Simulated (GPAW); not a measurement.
## O K ELNES/XANES of wurtzite (ZnO)₁₋ₓ(CdO)ₓ at x = 0.875 from DFT

What does the O K edge look like in wurtzite (ZnO)₁₋ₓ(CdO)ₓ at x = 0.875?

Program: GPAW 26.7.0. Level of theory: X-ray absorption from dipole matrix elements to empty bands, plane-wave PAW LDA. Results are calculated unless marked as measured.

### Step 1. The starting structure

The cell holds 16 atoms: 7 Cd, 8 O and 1 Zn. Its edges and angles: a = 7.218 Å, b = 6.251 Å, c = 5.778 Å, α = 90.0°, β = 90.0°, γ = 90.0°. 16-atom wurtzite cell, 7 of 8 Zn sites taken by Cd at random, lattice constants typed for the ends and interpolated (Vegard).

Structure file:

```cif
data_structure
_symmetry_space_group_name_H-M 'P 1'
_symmetry_Int_Tables_number 1
_cell_length_a 7.2175
_cell_length_b 6.2505
_cell_length_c 5.7784
_cell_angle_alpha 90.000
_cell_angle_beta 90.000
_cell_angle_gamma 90.000
_cell_volume 260.68
loop_
_atom_site_label
_atom_site_type_symbol
_atom_site_fract_x
_atom_site_fract_y
_atom_site_fract_z
_atom_site_occupancy
Cd1 Cd 0.00064 0.99907 0.99602 1
O2 O 0.00148 0.33088 0.12101 1
Zn3 Zn 0.00035 0.33432 0.50127 1
O4 O 0.00454 0.00101 0.62305 1
Cd5 Cd 0.24461 0.50007 0.00159 1
O6 O 0.24969 0.83287 0.11809 1
Cd7 Cd 0.25180 0.82943 0.49941 1
O8 O 0.25305 0.49970 0.62156 1
Cd9 Cd 0.49787 0.00311 0.99930 1
O10 O 0.49906 0.33805 0.12035 1
Cd11 Cd 0.50103 0.33214 0.50202 1
O12 O 0.50157 0.99911 0.61722 1
Cd13 Cd 0.74515 0.50392 0.99957 1
O14 O 0.74840 0.83100 0.11718 1
Cd15 Cd 0.75033 0.83467 0.49804 1
O16 O 0.75045 0.49936 0.62331 1
```

### Step 2. Relaxation

Bond lengths around the absorber set the edge shape, so the atoms are relaxed before any spectrum.

Input file relax.py:

```python
import numpy as np
from ase import Atoms
from ase.parallel import parprint, paropen
from gpaw import GPAW, PW, FermiDirac, Mixer, MixerDif, setup_paths
from ase.optimize import BFGS

atoms = Atoms('CdOZnOCdOCdOCdOCdOCdOCdO',
    cell=[[7.2175, 0, 0],
     [0, 6.250538, 0],
     [0, 0, 5.778375]],
    scaled_positions=[[0.000643, 0.999069, 0.996021],
     [0.001485, 0.330884, 0.121007],
     [0.00035, 0.334316, 0.501266],
     [0.004541, 0.001009, 0.62305],
     [0.244608, 0.500073, 0.001591],
     [0.249689, 0.83287, 0.118092],
     [0.251801, 0.829434, 0.499409],
     [0.25305, 0.499698, 0.621559],
     [0.497874, 0.003111, 0.999298],
     [0.499058, 0.338049, 0.120351],
     [0.501031, 0.332135, 0.502018],
     [0.501566, 0.999106, 0.617221],
     [0.745149, 0.503919, 0.999571],
     [0.7484, 0.831005, 0.117175],
     [0.750333, 0.834675, 0.498043],
     [0.750447, 0.499359, 0.623306]],
    pbc=True)
atoms.calc = GPAW(legacy_gpaw=True, mode=PW(500, force_complex_dtype=True), xc='LDA', setups={},
    kpts={'size': (3, 3, 3), 'gamma': True}, occupations=FermiDirac(0.08),
    charge=0, mixer=Mixer(0.1, 5, 50), maxiter=150,
    convergence={'density': 0.0001, 'eigenstates': 1e-6}, txt='relax.txt')
steps = []
opt = BFGS(atoms, logfile='-')
opt.attach(lambda: steps.append([atoms.get_potential_energy(), float(np.linalg.norm(atoms.get_forces(), axis=1).max())]))
done = opt.run(fmax=0.05, steps=30)
out = dict(done=bool(done), steps=steps, frac=atoms.get_scaled_positions().tolist())
import json
with paropen('out.json', 'w') as f:
    json.dump(out, f)
```

Run with:

```sh
> OMP_NUM_THREADS=1 mpirun -n 4 gpaw python relax.py
```

Numbers of over 12 decimals in the logs are rounded to 6 here.

Log:

```text
Input parameters:
  convergence: {density: 0.0001,
                eigenstates: 1e-06}
  kpts: {gamma: True,
         size: (3, 3, 3)}
  maxiter: 150
  mixer: {backend: pulay,
          beta: 0.1,
          method: separate,
          nmaxold: 5,
          weight: 50}
  mode: {ecut: 500.0,
         force_complex_dtype: True,
         name: pw}
  occupations: {fixmagmom: False,
                name: fermi-dirac,
[...]
Forces in eV/Ang:
[...]
14 Cd    0.01514    0.00844   -0.00999
 15 O    -0.03795    0.00948   -0.00651
Step     Time          Energy          fmax
BFGS:    0 02:01:22      -73.775846        1.373805
BFGS:    1 02:01:58      -73.883052        1.236575
BFGS:    2 02:02:57      -74.303084        0.416314
BFGS:    3 02:03:32      -74.323164        0.319885
[...]
BFGS:    9 02:06:35      -74.363959        0.062479
BFGS:   10 02:07:01      -74.364429        0.044798
[key lines of the parts left out:]
Converged after 5 iterations.
Dipole moment: (0.045446, -3.353155, -4.051489) |e|*Ang
Free energy:    -74.364429
Fermi level: 3.18631
```

The job ended after 6.8 min (4 MPI ranks of Arm Neoverse V1, shared host; peak memory 0.37 GiB).

In 10 steps the energy fell by 589 meV (energies extrapolated to zero smearing) and the largest force to 0.045 eV/Å. Atom 8 (O; the text counts from 1, the script from 0) is among those that moved most, by 0.20 Å.

### Step 3. The field without a hole

A plain self-consistent run shows whether there is a gap, which decides the set-up of the core-hole run.

Input file scf.py:

```python
import numpy as np
from ase import Atoms
from ase.parallel import parprint, paropen
from gpaw import GPAW, PW, FermiDirac, Mixer, MixerDif, setup_paths
from gpaw.test import gen
setup_paths.insert(0, '.')
gen('O', name='nch1s', xcname='LDA', corehole=(1, 0, 0), write_xml=True)
from gpaw.mpi import world
world.barrier()

atoms = Atoms('CdOZnOCdOCdOCdOCdOCdOCdO',
    cell=[[7.2175, 0, 0],
     [0, 6.250538, 0],
     [0, 0, 5.778375]],
    scaled_positions=[[0.9996482, 0.0095166, 0.9991411],
     [0.9987224, 0.3330065, 0.1544257],
     [0.0004683, 0.3331806, 0.499135],
     [0.0012113, 0.0297402, 0.6123264],
     [0.2417756, 0.4959629, 0.0001829],
     [0.2465153, 0.8322584, 0.115864],
     [0.2441625, 0.8314037, 0.5016495],
     [0.2295896, 0.487079, 0.6109061],
     [0.4993318, 0.000167, 0.0016751],
     [0.4990128, 0.3370619, 0.1165752],
     [0.5007413, 0.335272, 0.5031764],
     [0.5010358, 0.994917, 0.6151188],
     [0.7554052, 0.4965652, 0.9999589],
     [0.7526644, 0.8328446, 0.1157399],
     [0.7582632, 0.8322227, 0.5012825],
     [0.7713994, 0.4876192, 0.6111196]],
    pbc=True)
atoms.calc = calc = GPAW(legacy_gpaw=True, mode=PW(500, force_complex_dtype=True), xc='LDA', setups={1: 'nch1s'},
    kpts={'size': (3, 4, 4), 'gamma': True}, occupations=FermiDirac(0.05),
    charge=0, mixer=Mixer(0.1, 5, 50), maxiter=150,
    convergence={'density': 0.0001, 'eigenstates': 1e-6}, txt='scf.txt')
energy = atoms.get_potential_energy() + calc.get_reference_energy()
ef = calc.get_fermi_level()
out = dict(energy=energy, fermi=ef, forces=atoms.get_forces().tolist())
parprint(f'all-electron energy {energy:.4f} eV, Fermi level {ef:.4f} eV')
ev = np.array([[calc.get_eigenvalues(k, s) for k in range(len(calc.get_ibz_k_points()))] for s in range(calc.get_number_of_spins())])
out['homo'], out['lumo'], out['counts'] = ev[ev < ef].max(), ev[ev > ef].min(), sorted(set((ev < ef).sum((0, 2)).tolist()))
out['filled'] = (ev[:, 0] < ef).sum(1).tolist()
import json
with paropen('out.json', 'w') as f:
    json.dump(out, f)
```

Run with:

```sh
> OMP_NUM_THREADS=1 mpirun -n 4 gpaw python scf.py
```

Log:

```text
Input parameters:
  convergence: {density: 0.0001,
                eigenstates: 1e-06}
  kpts: {gamma: True,
         size: (3, 4, 4)}
  maxiter: 150
  mixer: {backend: pulay,
          beta: 0.1,
          method: separate,
          nmaxold: 5,
          weight: 50}
  mode: {ecut: 500.0,
         force_complex_dtype: True,
         name: pw}
  occupations: {fixmagmom: False,
                name: fermi-dirac,
                width: 0.05}
  setups: {1: nch1s}

Initialize ...

[... PAW data sets ...]

Reference energy: -1129262.932813  # eV

Spin-paired calculation

[... convergence settings ...]
Symmetries present (total): 1
  [... symmetry matrices ...]

48 k-points: 3 x 4 x 4 Monkhorst-Pack grid + [0.000000,1/8,1/8]
26 k-points in the irreducible part of the Brillouin zone
       k-points in crystal coordinates                weights
   0:     0.00000000    0.00000000    0.00000000          1/48
   1:     0.00000000    0.00000000    0.25000000          2/48
   2:     0.00000000    0.00000000    0.50000000          1/48
   3:     0.00000000    0.25000000   -0.25000000          2/48
   4:     0.00000000    0.25000000    0.00000000          2/48
   5:     0.00000000    0.25000000    0.25000000          2/48
   6:     0.00000000    0.25000000    0.50000000          2/48
   7:     0.00000000    0.50000000    0.00000000          1/48
   8:     0.00000000    0.50000000    0.25000000          2/48
   9:     0.00000000    0.50000000    0.50000000          1/48
          ...
  25:     0.33333333    0.50000000    0.50000000          2/48

Wave functions: Plane wave expansion
  Cutoff energy: 500.000 eV
  Number of coefficients (min, max): 6590, 6653
  Pulay-stress correction: 0.000000 eV/Ang^3 (de/decut=0.000000)
  Using FFTW library
  Wavefunction extrapolation:
    Improved wavefunction reuse through dual PAW basis

Occupation numbers: Fermi-Dirac:
  width: 0.0500  # eV

Eigensolver
   Davidson(niter=2)

Densities:
  Coarse grid: 40*35*30 grid
  Fine grid: 80*70*60 grid
  Total Charge: 0.000000

Density mixing:
  Method: separate
  Backend: pulay
  Linear mixing parameter: 0.1
  old densities: 5
  Width of damping distribution: 1.1
  Damping of long wavelength oscillations: 50

[... Hamiltonian set-up ...]
Number of atoms: 16
Number of atomic orbitals: 104
Number of bands in calculation: 91
Number of valence electrons: 144
Bands to converge: occupied

... initialized

Initializing position-dependent things.

Density initialized from atomic densities
Creating initial wave functions:
  91 bands from LCAO basis set

Positions:
   0 Cd     7.214961    0.059484    5.773412    ( 0.0000,  0.0000,  0.0000)
   1 O      7.208279    2.081470    0.892330    ( 0.0000,  0.0000,  0.0000)
   2 Zn     0.003380    2.082558    2.884189    ( 0.0000,  0.0000,  0.0000)
   3 O      0.008743    0.185892    3.538252    ( 0.0000,  0.0000,  0.0000)
   4 Cd     1.745015    3.100035    0.001057    ( 0.0000,  0.0000,  0.0000)
   5 O      1.779224    5.202063    0.669506    ( 0.0000,  0.0000,  0.0000)
   6 Cd     1.762243    5.196720    2.898719    ( 0.0000,  0.0000,  0.0000)
[...]
13 O      5.432355    5.205727    0.668789    ( 0.0000,  0.0000,  0.0000)
  14 Cd     5.472765    5.201840    2.896598    ( 0.0000,  0.0000,  0.0000)
  15 O      5.567575    3.047882    3.531278    ( 0.0000,  0.0000,  0.0000)

Unit cell:
           periodic     x           y           z      points  spacing
  1. axis:    yes    7.217500    0.000000    0.000000    40     0.1804
  2. axis:    yes    0.000000    6.250538    0.000000    35     0.1786
  3. axis:    yes    0.000000    0.000000    5.778375    30     0.1926

  Lengths:   7.217500   6.250538   5.778375
  Angles:   90.000000  90.000000  90.000000

Effective grid spacing dv^(1/3) = 0.1838

iter:   1   -87.681615
iter:   2   -80.195657   -1.07  -0.97
iter:   3   -74.875658   -0.94  -1.10
iter:   4   -74.566602   -2.12  -1.44
iter:   5   -74.369343   -2.49  -1.66
iter:   6   -74.369280   -2.90  -2.64
iter:   7   -74.363595c  -3.68  -2.52
iter:   8   -74.368132c  -3.45  -2.91
iter:   9   -74.362179c  -4.17  -2.75
iter:  10   -74.362091c  -5.44  -3.58
iter:  11   -74.362055c  -6.05c -3.72
iter:  12   -74.362037c  -6.08c -3.87
iter:  13   -74.362035c  -6.97c -4.30c

Converged after 13 iterations.

Dipole moment: (0.045269, -3.355542, -4.047468) |e|*Ang

Energy contributions relative to reference atoms: (reference = -1129262.932813)

Kinetic:       +119.488637
Potential:     -106.247614
External:        +0.000000
XC:             -87.732756
Entropy (-ST):   -0.007256
Local:           +0.133326
SIC:             +0.000000
--------------------------
Free energy:    -74.365664
Extrapolated:   -74.362035

Showing only first 2 kpts
 Kpt  Band  Eigenvalues  Occupancy
  0    70      2.99162    1.89878
  0    71      3.07939    1.52857
  0    72      3.08339    1.49909
  0    73      6.85859    0.00000

  1    70      2.98492    1.91092
  1    71      2.99217    1.89771
  1    72      4.01615    0.00000
  1    73      6.38007    0.00000

Fermi level: 3.13820

No gap
No difference between direct/indirect transitions

Forces in eV/Ang:
  0 Cd    0.00494    0.02716   -0.00054
  1 O     0.00894    0.03376   -0.00145
  2 Zn   -0.00676    0.00474    0.01788
  3 O    -0.00952   -0.01099   -0.00947
  4 Cd    0.00620    0.00228   -0.00101
  5 O     0.04135    0.00222   -0.00609
  6 Cd   -0.03216    0.02047   -0.01266
[...]
13 O    -0.04041   -0.00665   -0.00562
 14 Cd    0.01559    0.00647   -0.00600
 15 O    -0.03475    0.00874   -0.00628
Scalar-relativistic atomic LDA calculation for O (Oxygen, Z=8)
Core hole in 1s state (1s occupation: 2.0)
300 radial gridpoints.
|------------------------------------------------|
|------------------------------------------------|
[... the atom generator's iteration count ...]

Energy contributions:
-------------------------
Kinetic:      +74.266897
XC:            -7.772280
Potential:   -141.018865
-------------------------
Total:        -74.524248

state      eigenvalue         ekin         rmax
-----------------------------------------------
1s^2.0 :   -18.772897    28.821965        0.130
2s^2.0 :    -0.872866     3.204810        0.874
2p^4.0 :    -0.337925     2.553337        0.813
-----------------------------------------------
(units: Bohr and Hartree)

Generating PAW setup
Kinetic energy of the core from tauc = 57.689706
Cutoffs:
rc(s)=1.300
rc(p)=1.130
rc(d)=1.170
rc(vbar)=1.300
rc(comp)=1.260
rc(nct)=1.300

Kinetic energy of the core states: 57.643930
Charge: 0.0
Core electrons: 2.0
Valence electrons: 6.0
Pseudo-core charge: 0.000776
Shape function alpha=6.299
Pseudo-electron charge 5.666261
state    eigenvalue         norm
--------------------------------
2s(2) :    -0.872866     1.079797
*s    :     0.127134
2p(4) :    -0.337925     0.876472
*p    :     0.662075
*d    :     0.000000
--------------------------------

Diagonalizing with gridspacing h=0.050

state   all-electron     PAW
-------------------------------
2s:      -0.872866    -0.873954
2p:      -0.337925    -0.341740
*d:                    0.050276
*f:                    0.077289
-------------------------------
all-electron energy -1129337.2948 eV, Fermi level 3.1382 eV
```

Run time: 1.9 min. Hardware: 4 MPI ranks; peak memory 0.41 GiB.

The mesh shows no gap, so the system is treated as a metal and the core electron is put at the Fermi level (neutral cell).

### Step 4. Reference energy of the cell

The photon energy needs a difference of total energies, so the cell and mesh of the coming hole run are first run without a hole.

scf.py: that of step 3 with these lines changed.

```diff
@@ -32,3 +32,3 @@
 atoms.calc = calc = GPAW(legacy_gpaw=True, mode=PW(500, force_complex_dtype=True), xc='LDA', setups={1: 'nch1s'},
-    kpts={'size': (3, 4, 4), 'gamma': True}, occupations=FermiDirac(0.05),
+    kpts={'size': (3, 3, 3), 'gamma': True}, occupations=FermiDirac(0.1),
     charge=0, mixer=Mixer(0.1, 5, 50), maxiter=150,
```

Log:

```text
Input parameters:
  convergence: {density: 0.0001,
                eigenstates: 1e-06}
  kpts: {gamma: True,
         size: (3, 3, 3)}
  maxiter: 150
  mixer: {backend: pulay,
          beta: 0.1,
          method: separate,
          nmaxold: 5,
          weight: 50}
  mode: {ecut: 500.0,
         force_complex_dtype: True,
         name: pw}
  occupations: {fixmagmom: False,
                name: fermi-dirac,
[...]
2s(2) :    -0.872866     1.079797
*s    :     0.127134
2p(4) :    -0.337925     0.876472
*p    :     0.662075
*d    :     0.000000
--------------------------------

Diagonalizing with gridspacing h=0.050

state   all-electron     PAW
-------------------------------
2s:      -0.872866    -0.873954
2p:      -0.337925    -0.341740
*d:                    0.050276
*f:                    0.077289
-------------------------------
all-electron energy -1129337.2875 eV, Fermi level 3.2473 eV
[key lines of the parts left out:]
Converged after 13 iterations.
Dipole moment: (0.045283, -3.353973, -4.052074) |e|*Ang
Free energy:    -74.370354
Fermi level: 3.24731
```

Wall time 72 s (4 MPI ranks); peak memory 0.36 GiB; 4.8 min of CPU time.

Reference energy: -1129337.288 eV with the cores included.

[end of part 1 of 3]

[Banner, clock and machine lines of the logs are left out without a mark of their own.]

[Logs are printed without paths, hosts, clocks, repeated set-up lines and the standing remarks that a program may print on its own settings, such as how far it seeks lower states.]

[Hosts, paths, dates, database ids (printed as entryN), source tags and the programs' standing remarks are cut or masked in the printed files.]

[Lists of maxima count a maximum above −3 eV only where it reaches 4 % of the highest in the window and stands out from its surroundings by 2 % of it (1.5 % where it reaches 55 %); shoulders and weaker maxima are passed over, and of the rest the first, up to two pre-edge ones and the few strongest are named.]
